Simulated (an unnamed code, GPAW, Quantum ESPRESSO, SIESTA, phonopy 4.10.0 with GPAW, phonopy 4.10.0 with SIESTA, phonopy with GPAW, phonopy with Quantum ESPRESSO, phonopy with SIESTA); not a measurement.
# CaZr (Pm-3m): modes at Γ in several programs, part 2 of 2

Aim: the zone-centre modes of CaZr (Pm-3m) from the forces on displaced atoms, in more than one program.

Quantum ESPRESSO 7.5; DFT PBE, plane waves, GBRV ultrasoft pseudopotentials (first level; the others are named where they enter).

So far, highest optical zone-centre mode (no LO-TO term) (cm⁻¹): step 5 (from forces to phonons, Quantum ESPRESSO PBE (own cell)) 185.

The structure was built from a prototype and need not be the compound's stable phase.

## 8. Force constants by phonopy, GPAW PBE (own cell)

Level of this step: DFT PBE, scalar-relativistic, plane waves, GPAW PAW setups (phonopy 4.10.0 with GPAW).

File phonons.py:

```python
import numpy as np
import phonopy

ph = phonopy.load('phonopy_disp.yaml', produce_fc=False, is_nac=False)
f = np.load('forces.npy')
ph.forces = f - f.mean(axis=1, keepdims=True)
ph.produce_force_constants()
ph.symmetrize_force_constants()
ph.run_qpoints([[0, 0, 0]])
print('THz', np.round(ph.qpoints.frequencies[0], 3))
ph.set_irreps([0, 0, 0], degeneracy_tolerance=0.05)
ph.show_irreps()
```

Run with:

```bash
$ python phonons.py
```

Log:

```text
THz [-0.     0.     0.     5.569  5.569  5.569]

-------------------------------
  Irreducible representations
-------------------------------
q-point: [0. 0. 0.]
Point group: m-3m
Point group at q-point: m-3m

Original rotation matrices:

     1         2         3         4         5         6
 --------  --------  --------  --------  --------  --------
  1  0  0  -1  0  0   0 -1  0   0  1  0  -1  0  0   1  0  0
  0  1  0   0 -1  0   1  0  0  -1  0  0   0 -1  0   0  1  0
  0  0  1   0  0 -1   0  0  1   0  0 -1   0  0  1   0  0 -1

     7         8         9        10        11        12
 --------  --------  --------  --------  --------  --------
  0  1  0   0 -1  0   1  0  0  -1  0  0   0 -1  0   0  1  0
 -1  0  0   1  0  0   0 -1  0   0  1  0  -1  0  0   1  0  0
  0  0  1   0  0 -1   0  0 -1   0  0  1   0  0 -1   0  0  1

    13        14        15        16        17        18
 --------  --------  --------  --------  --------  --------
 -1  0  0   1  0  0   0  1  0   0 -1  0   0  0  1   0  0 -1
  0  1  0   0 -1  0   1  0  0  -1  0  0   1  0  0  -1  0  0
  0  0 -1   0  0  1   0  0 -1   0  0  1   0  1  0   0 -1  0

    19        20        21        22        23        24
 --------  --------  --------  --------  --------  --------
  0  0  1   0  0 -1   0  0  1   0  0 -1   0  0  1   0  0 -1
  0 -1  0   0  1  0  -1  0  0   1  0  0   0  1  0   0 -1  0
  1  0  0  -1  0  0   0 -1  0   0  1  0  -1  0  0   1  0  0

    25        26        27        28        29        30
 --------  --------  --------  --------  --------  --------
  0  0 -1   0  0  1   0  0 -1   0  0  1   0  0 -1   0  0  1
  1  0  0  -1  0  0   0 -1  0   0  1  0  -1  0  0   1  0  0
  0 -1  0   0  1  0  -1  0  0   1  0  0   0  1  0   0 -1  0

    31        32        33        34        35        36
 --------  --------  --------  --------  --------  --------
  0  0 -1   0  0  1   0  1  0   0 -1  0   1  0  0  -1  0  0
[...]
37        38        39        40        41        42
 --------  --------  --------  --------  --------  --------
[...]
43        44        45        46        47        48
 --------  --------  --------  --------  --------  --------
[...]
Transformation matrix:

 1.000  0.000  0.000
 0.000  1.000  0.000
 0.000  0.000  1.000

Rotation matrices after transformation matrix:

     E         i        C4        S4       C4^2       sgh
 --------  --------  --------  --------  --------  --------
[...]
C4        S4       C4^2       sgh       C2        sgd
 --------  --------  --------  --------  --------  --------
[...]
C4^2       sgh       C2        sgd       C3        S6
 --------  --------  --------  --------  --------  --------
[...]
C2        sgd       C3        S6        C4        S4
 --------  --------  --------  --------  --------  --------
[...]
C3        S6        C2        sgd       C3        S6
 --------  --------  --------  --------  --------  --------
[...]
C4        S4        C3        S6        C4        S4
 --------  --------  --------  --------  --------  --------
[...]
0  1  0   0 -1  0   0  0  1   0  0 -1   0  0  1   0  0 -1
  1  0  0  -1  0  0   1  0  0  -1  0  0   0 -1  0   0  1  0

    C3        S6        C2        sgd       C3        S6
 --------  --------  --------  --------  --------  --------
  0 -1  0   0  1  0  -1  0  0   1  0  0   0 -1  0   0  1  0
  0  0  1   0  0 -1   0  0  1   0  0 -1   0  0 -1   0  0  1
 -1  0  0   1  0  0   0  1  0   0 -1  0   1  0  0  -1  0  0

    C2        sgd       C3        S6        C4        S4
 --------  --------  --------  --------  --------  --------
 -1  0  0   1  0  0   0  1  0   0 -1  0   1  0  0  -1  0  0
  0  0 -1   0  0  1   0  0 -1   0  0  1   0  0 -1   0  0  1
  0 -1  0   0  1  0  -1  0  0   1  0  0   0  1  0   0 -1  0

Character table:

  1 (  -0.000): T1u
    ( 3,   0.0) ( 3, 180.0) ( 1,   0.0) ( 1, 180.0) ( 1, 180.0) ( 1,   0.0)
    ( 1,   0.0) ( 1, 180.0) ( 1, 180.0) ( 1,   0.0) ( 1, 180.0) ( 1,   0.0)
    ( 1, 180.0) ( 1,   0.0) ( 1, 180.0) ( 1,   0.0) ( 0,   0.0) ( 0,   0.0)
    ( 1, 180.0) ( 1,   0.0) ( 0,   0.0) ( 0,   0.0) ( 1,   0.0) ( 1, 180.0)
    ( 0,   0.0) ( 0,   0.0) ( 1, 180.0) ( 1,   0.0) ( 0,   0.0) ( 0,   0.0)
    ( 1,   0.0) ( 1, 180.0) ( 0,   0.0) ( 0,   0.0) ( 1,   0.0) ( 1, 180.0)
    ( 0,   0.0) ( 0,   0.0) ( 1, 180.0) ( 1,   0.0) ( 0,   0.0) ( 0,   0.0)
    ( 1, 180.0) ( 1,   0.0) ( 0,   0.0) ( 0,   0.0) ( 1,   0.0) ( 1, 180.0)

  4 (   5.569): T1u
    ( 3,   0.0) ( 3, 180.0) ( 1,   0.0) ( 1, 180.0) ( 1, 180.0) ( 1,   0.0)
    ( 1,   0.0) ( 1, 180.0) ( 1, 180.0) ( 1,   0.0) ( 1, 180.0) ( 1,   0.0)
    ( 1, 180.0) ( 1,   0.0) ( 1, 180.0) ( 1,   0.0) ( 0,   0.0) ( 0,   0.0)
    ( 1, 180.0) ( 1,   0.0) ( 0,   0.0) ( 0,   0.0) ( 1,   0.0) ( 1, 180.0)
    ( 0,   0.0) ( 0,   0.0) ( 1, 180.0) ( 1,   0.0) ( 0,   0.0) ( 0,   0.0)
    ( 1,   0.0) ( 1, 180.0) ( 0,   0.0) ( 0,   0.0) ( 1,   0.0) ( 1, 180.0)
    ( 0,   0.0) ( 0,   0.0) ( 1, 180.0) ( 1,   0.0) ( 0,   0.0) ( 0,   0.0)
    ( 1, 180.0) ( 1,   0.0) ( 0,   0.0) ( 0,   0.0) ( 1,   0.0) ( 1, 180.0)
```

Numbers from this step:

| Property | Result |
| --- | --- |
| highest optical zone-centre mode (no LO-TO term) | 185.8 cm⁻¹ |
| lowest optical zone-centre mode | 185.8 cm⁻¹ |

No LO-TO term; unit eigenvectors of the mass-weighted matrix. The modes at Γ (shares of kinetic energy by element, %):

```
mode  frequency (cm⁻¹)  symmetry  Ca %  Zr %
   1               0.0       T1u    31    69
   2               0.0       T1u    31    69
   3               0.0       T1u    31    69
   4             185.8       T1u    69    31
   5             185.8       T1u    69    31
   6             185.8       T1u    69    31
```

The highest optical mode goes from 185.5 cm⁻¹ in the first level to 185.8 cm⁻¹, in a cell 0.3 % larger.

## 9. The two compared: Quantum ESPRESSO PBE GBRV ultrasoft 40 (own cell) and GPAW PBE 500 (own cell)

Modes are matched by rank at each shared wavevector, so modes of unlike symmetry can be paired where their order differs.

Worked out from the results:

| Quantity | Value |
| --- | --- |
| root-mean-square difference | 0.29 cm⁻¹ |
| largest difference | 0.29 cm⁻¹ |

Mode numbers are those of the first run; the acoustic modes at Γ are left out. Frequencies side by side, by row:

```
q (reciprocal lattice)  mode  Quantum ESPRESSO PBE GBRV ultrasoft 40 (own cell) (cm⁻¹)  GPAW PBE 500 (own cell) (cm⁻¹)
                 0 0 0     4                                                     185.5                           185.8
                 0 0 0     5                                                     185.5                           185.8
                 0 0 0     6                                                     185.5                           185.8
```

The largest difference on the solved modes is 0.29 cm⁻¹, 0.16 % of the first level's highest frequency.

## 10. Relaxing the cell, SIESTA PBE DZP

A level has its own equilibrium cell, which is sought here; levels that aren't relaxed below take the first one's cell. Strictly confined atomic orbitals (DZP) keep the basis small; forces then carry an error of the basis and a ripple from the real-space grid.

This step: DFT PBE, numerical atomic orbitals (DZP), PseudoDojo norm-conserving pseudopotentials converted to PSML (SIESTA 5.4.2).

File relax.py:

```python
import os
import numpy as np
from ase.io import read, write
from ase.units import Rydberg
from ase.calculators.siesta import Siesta
from ase.calculators.siesta.parameters import Species
from ase.constraints import FixSymmetry
from ase.optimize import BFGS
from ase.filters import FrechetCellFilter

def calculator(label):
    return Siesta(label='siesta', directory=label, command='mpirun -n 4 siesta < PREFIX.fdf > PREFIX.out', xc='PBE', basis_set='DZP',
                  energy_shift=0.002 * Rydberg, mesh_cutoff=800 * Rydberg, spin='non-polarized', pseudo_path=os.path.abspath('pseudo'), symlink_pseudos=True,
                  species=[Species(symbol=e, basis_set='DZP', pseudopotential=e + '.psml') for e in ['Ca', 'Zr']],
                  fdf_arguments={'kgrid.MonkhorstPack': ['12 0 0 0.0', '0 12 0 0.0', '0 0 12 0.0'], 'SCF.DM.Tolerance': 1e-6, 'MaxSCFIterations': 200, 'SCF.MustConverge': True,
                                 'ElectronicTemperature': '0.1 eV', 'SCF.Mixer.Weight': 0.2, 'SCF.Mixer.History': 8, 'Diag.ParallelOverK': True,
                                 'Grid.CellSampling': ['0.5 0.5 0.0', '0.5 0.0 0.5', '0.0 0.5 0.5']})

atoms = read('POSCAR')
atoms.set_constraint(FixSymmetry(atoms, symprec=1e-3))
atoms.calc = calculator('relax')
opt = BFGS(FrechetCellFilter(atoms), trajectory='relax.traj')
if not opt.run(fmax=0.002, steps=80):
    raise RuntimeError('relaxation not converged')
print('cell', atoms.cell.cellpar().round(4), 'volume per atom', round(atoms.get_volume() / len(atoms), 4))
```

File POSCAR:

```
Ca Zr
 1.0000000000000000
     3.8690185999999991    0.0000000000000000    0.0000000000000000
     0.0000000000000000    3.8690185999999991    0.0000000000000000
     0.0000000000000000    0.0000000000000000    3.8690185999999991
 Ca  Zr 
   1   1
Direct
  0.0000000000000000  0.0000000000000000  0.0000000000000000
  0.5000000000000000  0.5000000000000000  0.5000000000000000
```

Run with:

```bash
$ python relax.py
```

Log:

```text
[clock times left out]
Step          Energy          fmax
BFGS:    0    -2427.985620        0.991901
BFGS:    1    -2428.023701        0.802127
BFGS:    2    -2428.100563        0.073577
BFGS:    3    -2428.101271        0.005730
BFGS:    4    -2428.101274        0.000066
cell [ 4.0282  4.0282  4.0282 90.     90.     90.    ] volume per atom 32.6808
```

Step by step:

```
step  energy less that of the first step (eV)  volume (Å³)
   1                                   0.0000        57.92
   2                                  -0.0381        59.16
   3                                  -0.1149        64.72
   4                                  -0.1157        65.31
   5                                  -0.1157        65.36
```

```
conventional cell, symmetrised  before  after   change
                         a (Å)   3.869  4.028   +4.1 %
                         b (Å)   3.869  4.028   +4.1 %
                         c (Å)   3.869  4.028   +4.1 %
              volume (Å³/atom)   28.96  32.68  +12.9 %
```

Final coordinates:

```xyz
2
Lattice="4.0282 0.0000 0.0000 0.0000 4.0282 0.0000 0.0000 0.0000 4.0282" Properties=species:S:1:pos:R:3 pbc="T T T"
Ca    0.0000    0.0000    0.0000
Zr    2.0141    2.0141    2.0141
```

Worked out from the results:

```
volume per atom : 32.68 Å³
```

Its volume is 12.9 % above that of the first level, more than one functional should allow: the basis or the potentials of one of the two are at fault.

## 11. Displaced cells, SIESTA PBE DZP (own cell)

File forces.py:

```python
import os
import numpy as np
from ase.io import read, write
from ase.units import Rydberg
from ase.calculators.siesta import Siesta
from ase.calculators.siesta.parameters import Species
from glob import glob

def calculator(label):
    return Siesta(label='siesta', directory=label, command='mpirun -n 4 siesta < PREFIX.fdf > PREFIX.out', xc='PBE', basis_set='DZP',
                  energy_shift=0.002 * Rydberg, mesh_cutoff=800 * Rydberg, spin='non-polarized', pseudo_path=os.path.abspath('pseudo'), symlink_pseudos=True,
                  species=[Species(symbol=e, basis_set='DZP', pseudopotential=e + '.psml') for e in ['Ca', 'Zr']],
                  fdf_arguments={'kgrid.MonkhorstPack': ['12 0 0 0.0', '0 12 0 0.0', '0 0 12 0.0'], 'SCF.DM.Tolerance': 1e-6, 'MaxSCFIterations': 200, 'SCF.MustConverge': True,
                                 'ElectronicTemperature': '0.1 eV', 'SCF.Mixer.Weight': 0.2, 'SCF.Mixer.History': 8, 'Diag.ParallelOverK': True,
                                 'Grid.CellSampling': ['0.5 0.5 0.0', '0.5 0.0 0.5', '0.0 0.5 0.5']})

forces = []
for name in sorted(glob('POSCAR-*')):
    atoms = read(name, format='vasp')
    atoms.calc = calculator(name.replace('POSCAR', 'disp'))
    forces.append(atoms.get_forces())
    print(name, 'energy', round(atoms.get_potential_energy(), 6), 'eV  largest force', round(float(abs(forces[-1]).max()), 5), 'eV/A', flush=True)
np.save('forces.npy', np.array(forces))
```

File POSCAR:

```
Ca Zr
 1.0000000000000000
     4.0281694999999997    0.0000000000000000    0.0000000000000000
     0.0000000000000000    4.0281694999999997    0.0000000000000000
     0.0000000000000000    0.0000000000000000    4.0281694999999997
 Ca  Zr 
   1   1
Direct
  0.0000000000000000  0.0000000000000000  0.0000000000000000
  0.5000000000000000  0.5000000000000000  0.5000000000000000
```

File displace.py:

```python
import phonopy
from phonopy.interface.calculator import read_crystal_structure, write_supercells_with_displacements

cell, info = read_crystal_structure('POSCAR', interface_mode='vasp')
ph = phonopy.Phonopy(cell, supercell_matrix=[1, 1, 1], primitive_matrix='P')
ph.generate_displacements(distance=0.01)
write_supercells_with_displacements('vasp', ph.supercell, ph.supercells_with_displacements)
ph.save('phonopy_disp.yaml')
print(len(ph.supercells_with_displacements), 'displaced supercells of', len(ph.supercell), 'atoms')
```

Run with:

```bash
$ python displace.py
$ python forces.py
```

Log:

```text
POSCAR-001 energy -2428.005391 eV  largest force 0.03723 eV/A
POSCAR-002 energy -2428.005391 eV  largest force 0.03719 eV/A
```

Worked out from the results:

```yaml
net_force_left_over_by_displaced_cell: 3.00e-5, 1.40e-4 eV/Å
```

The largest force component is 0.037 eV/Å.

## 12. From forces to phonons, SIESTA PBE DZP (own cell)

phonons.py is that of step 8.

Run with:

```bash
$ python phonons.py
```

Log:

```text
THz [0.    0.    0.    5.711 5.711 5.711]

-------------------------------
  Irreducible representations
-------------------------------
q-point: [0. 0. 0.]
Point group: m-3m
Point group at q-point: m-3m

Original rotation matrices:

     1         2         3         4         5         6
 --------  --------  --------  --------  --------  --------
  1  0  0  -1  0  0   0 -1  0   0  1  0  -1  0  0   1  0  0
  0  1  0   0 -1  0   1  0  0  -1  0  0   0 -1  0   0  1  0
  0  0  1   0  0 -1   0  0  1   0  0 -1   0  0  1   0  0 -1

     7         8         9        10        11        12
 --------  --------  --------  --------  --------  --------
[...]
13        14        15        16        17        18
 --------  --------  --------  --------  --------  --------
[...]
37        38        39        40        41        42
[...]
43        44        45        46        47        48
[...]
Transformation matrix:

 1.000  0.000  0.000
 0.000  1.000  0.000
 0.000  0.000  1.000

Rotation matrices after transformation matrix:

[...]
C4        S4       C4^2       sgh       C2        sgd
[...]
C4^2       sgh       C2        sgd       C3        S6
[...]
C2        sgd       C3        S6        C4        S4
[...]
C3        S6        C2        sgd       C3        S6
[...]
C4        S4        C3        S6        C4        S4
[...]
C3        S6        C2        sgd       C3        S6
 --------  --------  --------  --------  --------  --------
[...]
C2        sgd       C3        S6        C4        S4
 --------  --------  --------  --------  --------  --------
[...]
0  0 -1   0  0  1   0  0 -1   0  0  1   0  0 -1   0  0  1
  0 -1  0   0  1  0  -1  0  0   1  0  0   0  1  0   0 -1  0

Character table:

  1 (   0.000): T1u
    ( 3,   0.0) ( 3, 180.0) ( 1,   0.0) ( 1, 180.0) ( 1, 180.0) ( 1,   0.0)
    ( 1,   0.0) ( 1, 180.0) ( 1, 180.0) ( 1,   0.0) ( 1, 180.0) ( 1,   0.0)
    ( 1, 180.0) ( 1,   0.0) ( 1, 180.0) ( 1,   0.0) ( 0,   0.0) ( 0,   0.0)
[...]
4 (   5.711): T1u
[...]
( 0,   0.0) ( 0,   0.0) ( 1, 180.0) ( 1,   0.0) ( 0,   0.0) ( 0,   0.0)
    ( 1, 180.0) ( 1,   0.0) ( 0,   0.0) ( 0,   0.0) ( 1,   0.0) ( 1, 180.0)
```

Numbers from this step:

```yaml
highest_optical_zone_centre_mode_no_lo_to_term: 190.5 cm⁻¹
lowest_optical_zone_centre_mode: 190.5 cm⁻¹
```

No LO-TO term; unit eigenvectors of the mass-weighted matrix. The modes at Γ (shares of kinetic energy by element, %):

```
mode  frequency (cm⁻¹)  symmetry  Ca %  Zr %
   1               0.0       T1u    31    69
   2               0.0       T1u    31    69
   3               0.0       T1u    31    69
   4             190.5       T1u    69    31
   5             190.5       T1u    69    31
   6             190.5       T1u    69    31
```

The highest optical mode goes from 185 cm⁻¹ in the first level to 191 cm⁻¹, in a cell 12.9 % larger.

## 13. Side by side: Quantum ESPRESSO PBE GBRV ultrasoft 40 (own cell) and SIESTA PBE DZP (own cell)

Numbers from this step:

```yaml
root_mean_square_difference: 5.05 cm⁻¹
largest_difference: 5.05 cm⁻¹
```

Optical modes, paired by symmetry label. Frequencies side by side, by row:

```
q (reciprocal lattice)  mode  Quantum ESPRESSO PBE GBRV ultrasoft 40 (own cell) (cm⁻¹)  SIESTA PBE DZP (own cell) (cm⁻¹)
                 0 0 0     4                                                     185.5                             190.5
                 0 0 0     5                                                     185.5                             190.5
                 0 0 0     6                                                     185.5                             190.5
```

The largest difference on the solved modes is 5.0 cm⁻¹, 2.7 % of the first level's highest frequency, on a mode that goes from 185 to 191 cm⁻¹.

## 14. All levels side by side

Results are set side by side.

Optical modes at the zone centre, no LO-TO term. Levels:

```
                                            level  volume (Å³/atom)  highest (cm⁻¹)  median (cm⁻¹)  lowest optical (cm⁻¹)  imaginary modes
Quantum ESPRESSO PBE GBRV ultrasoft 40 (own cell)             28.96           185.5          185.5                  185.5                0
                          GPAW PBE 500 (own cell)             29.04           185.8          185.8                  185.8                0
                        SIESTA PBE DZP (own cell)             32.68           190.5          190.5                  190.5                0
```

The highest mode spans 185.5 to 190.5 cm⁻¹ over the rows.

## 15. What came out

```
space group after relaxation                                                       : Pm-3m
highest and lowest optical mode, Quantum ESPRESSO PBE GBRV ultrasoft 40 (own cell) : 186 and 186 cm⁻¹
highest and lowest optical mode, GPAW PBE 500 (own cell)                           : 186 and 186 cm⁻¹
highest and lowest optical mode, SIESTA PBE DZP (own cell)                         : 190 and 190 cm⁻¹
highest optical zone-centre mode (no LO-TO term) (first level)                     : 185.5 cm⁻¹
```

With Quantum ESPRESSO PBE the optical modes of CaZr at the zone centre lie at 185 cm⁻¹, so it is stable at Γ. Each in its own relaxed cell, GPAW PBE 500 misses Quantum ESPRESSO PBE GBRV ultrasoft 40 by 0.16 %, and SIESTA PBE DZP, the farthest, misses it by 2.7 % of its highest frequency (root mean square). GPAW PBE 500 (own cell) and SIESTA PBE DZP (own cell) stand 2.6 % apart by the same measure. The cell of SIESTA PBE DZP differs by 12.9 % in volume, so its closeness in frequency holds a cancellation. The levels ran on unlike k meshes (10×10×10 and 12×12×12), which enters the differences in a metal. Where modes are paired by rank, a crossing of modes can hide larger changes than these shares show. No row of the table has an imaginary mode at the zone centre; other wavevectors were not solved. These are harmonic frequencies at zero temperature: anharmonic shifts and linewidths and thermal expansion are left out. In a metal the frequencies hang on the k mesh and the smearing, most of all near Kohn anomalies. The structure is a hypothetical one, built on a prototype. The electrons are smeared by 0.1 eV in the forces, which acts like an electron temperature; in a metal or semimetal, modes can move by several per cent with it and with the k mesh.

[Host names and launcher messages were left out of these logs when they were recorded.]

[Logs are printed without paths, hosts, clocks, repeated set-up lines and the standing remarks that a program may print on its own settings, such as how far it seeks lower states.]

[Hosts, paths, dates, database ids (printed as entryN), source tags and the programs' standing remarks are cut or masked in the printed files.]
